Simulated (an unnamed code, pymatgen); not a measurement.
# TlNi₂P₂: diffraction from a script

Aim: the powder lines of TlNi2P2, from the structure by a short script. The structure is made up (other elements in a known structure type) and was relaxed with DFT (PBEsol) in that symmetry; it need not be stable.

Library: pymatgen 2026.9.24; kinematic powder neutron diffraction, constant wavelength, bound coherent scattering lengths of natural elements, Lorentz factor 1/(sin² θ cos θ), nuclear scattering alone.

## Run 1: neutrons of λ = 1.1545 Å

run.py:

```python
from pymatgen.analysis.diffraction.neutron import NDCalculator
from pymatgen.core import Lattice, Structure

s = Structure.from_spacegroup(
    "I4/mmm", Lattice.tetragonal(4.00844, 9.18765),
    ["Tl", "Ni", "P"],
    [[0, 0, 0],
     [0.5, 0, 0.25],
     [0.5, 0.5, 0.1313]], tol=1e-3)
print(s.composition.formula, "|", len(s), "sites | density %.3f g/cm^3" % s.density)
calc = NDCalculator(wavelength=1.1545)
pat = calc.get_pattern(s, two_theta_range=(1, 70))
print("2theta      d       I   hkl x multiplicity")
for tt, d, i, hkls in zip(pat.x, pat.d_hkls, pat.y, pat.hkls):
    if i >= 2:
        print("%7.3f %7.4f %7.2f  " % (tt, d, i) + " ".join("(" + " ".join(map(str, h["hkl"])) + ")x%d" % h["multiplicity"] for h in hkls))
```

```console
$ python run.py
```

```text
Tl2 Ni4 P4 | 10 sites | density 8.632 g/cm^3
2theta      d       I   hkl x multiplicity
 14.437  4.5938   17.36  (0 0 2)x2
 27.443  2.4336   35.35  (1 0 3)x8
 27.691  2.4122  100.00  (1 1 2)x8
 29.111  2.2969   10.32  (0 0 4)x2
 33.479  2.0042   67.38  (2 0 0)x4
 36.629  1.8370   11.61  (2 0 2)x8
 37.747  1.7845   33.18  (1 1 4)x8
 40.434  1.6704   12.72  (1 0 5)x8
 43.817  1.5471   29.92  (2 1 3)x16
 44.946  1.5101   18.69  (2 0 4)x8
 48.073  1.4172   35.33  (2 2 0)x4
 50.461  1.3542    6.62  (2 2 2)x8
 50.741  1.3472   41.52  (1 1 6)x8
 53.470  1.2832   15.77  (2 1 5)x16
 56.244  1.2247    9.86  (3 0 3)x8
 56.382  1.2219   56.54  (3 1 2)x16
 56.642  1.2168    3.05  (2 0 6)x8
 57.189  1.2061   12.55  (2 2 4)x8
 60.348  1.1485   11.94  (0 0 8)x2
 62.683  1.1098   28.43  (3 1 4)x16
 64.575  1.0807    5.91  (3 0 5)x8
 67.061  1.0450   15.19  (3 2 3)x16
 67.420  1.0401    2.36  (2 2 6)x8
```

It took 1.9 s on 4 threads of Arm Neoverse N1, on a shared host, peak memory 0.15 GiB.

23 lines are printed; the strongest is 112 at 27.69° (d = 2.412 Å).

**Reading.** The cell of run 1 is tetragonal, I4/mmm. All indices obey h+k+l=2n, so the lattice is body-centred (I). The space group sets no further condition on zones or rows. Absences alone leave I4, I-4, I4/m, I422, I4mm, I-4m2, I-42m and I4/mmm; intensities must choose among them.

[Logs are printed without paths, hosts, clocks, repeated set-up lines and the standing remarks that a program may print on its own settings, such as how far it seeks lower states.]

[A formula made up here can match a known compound.]
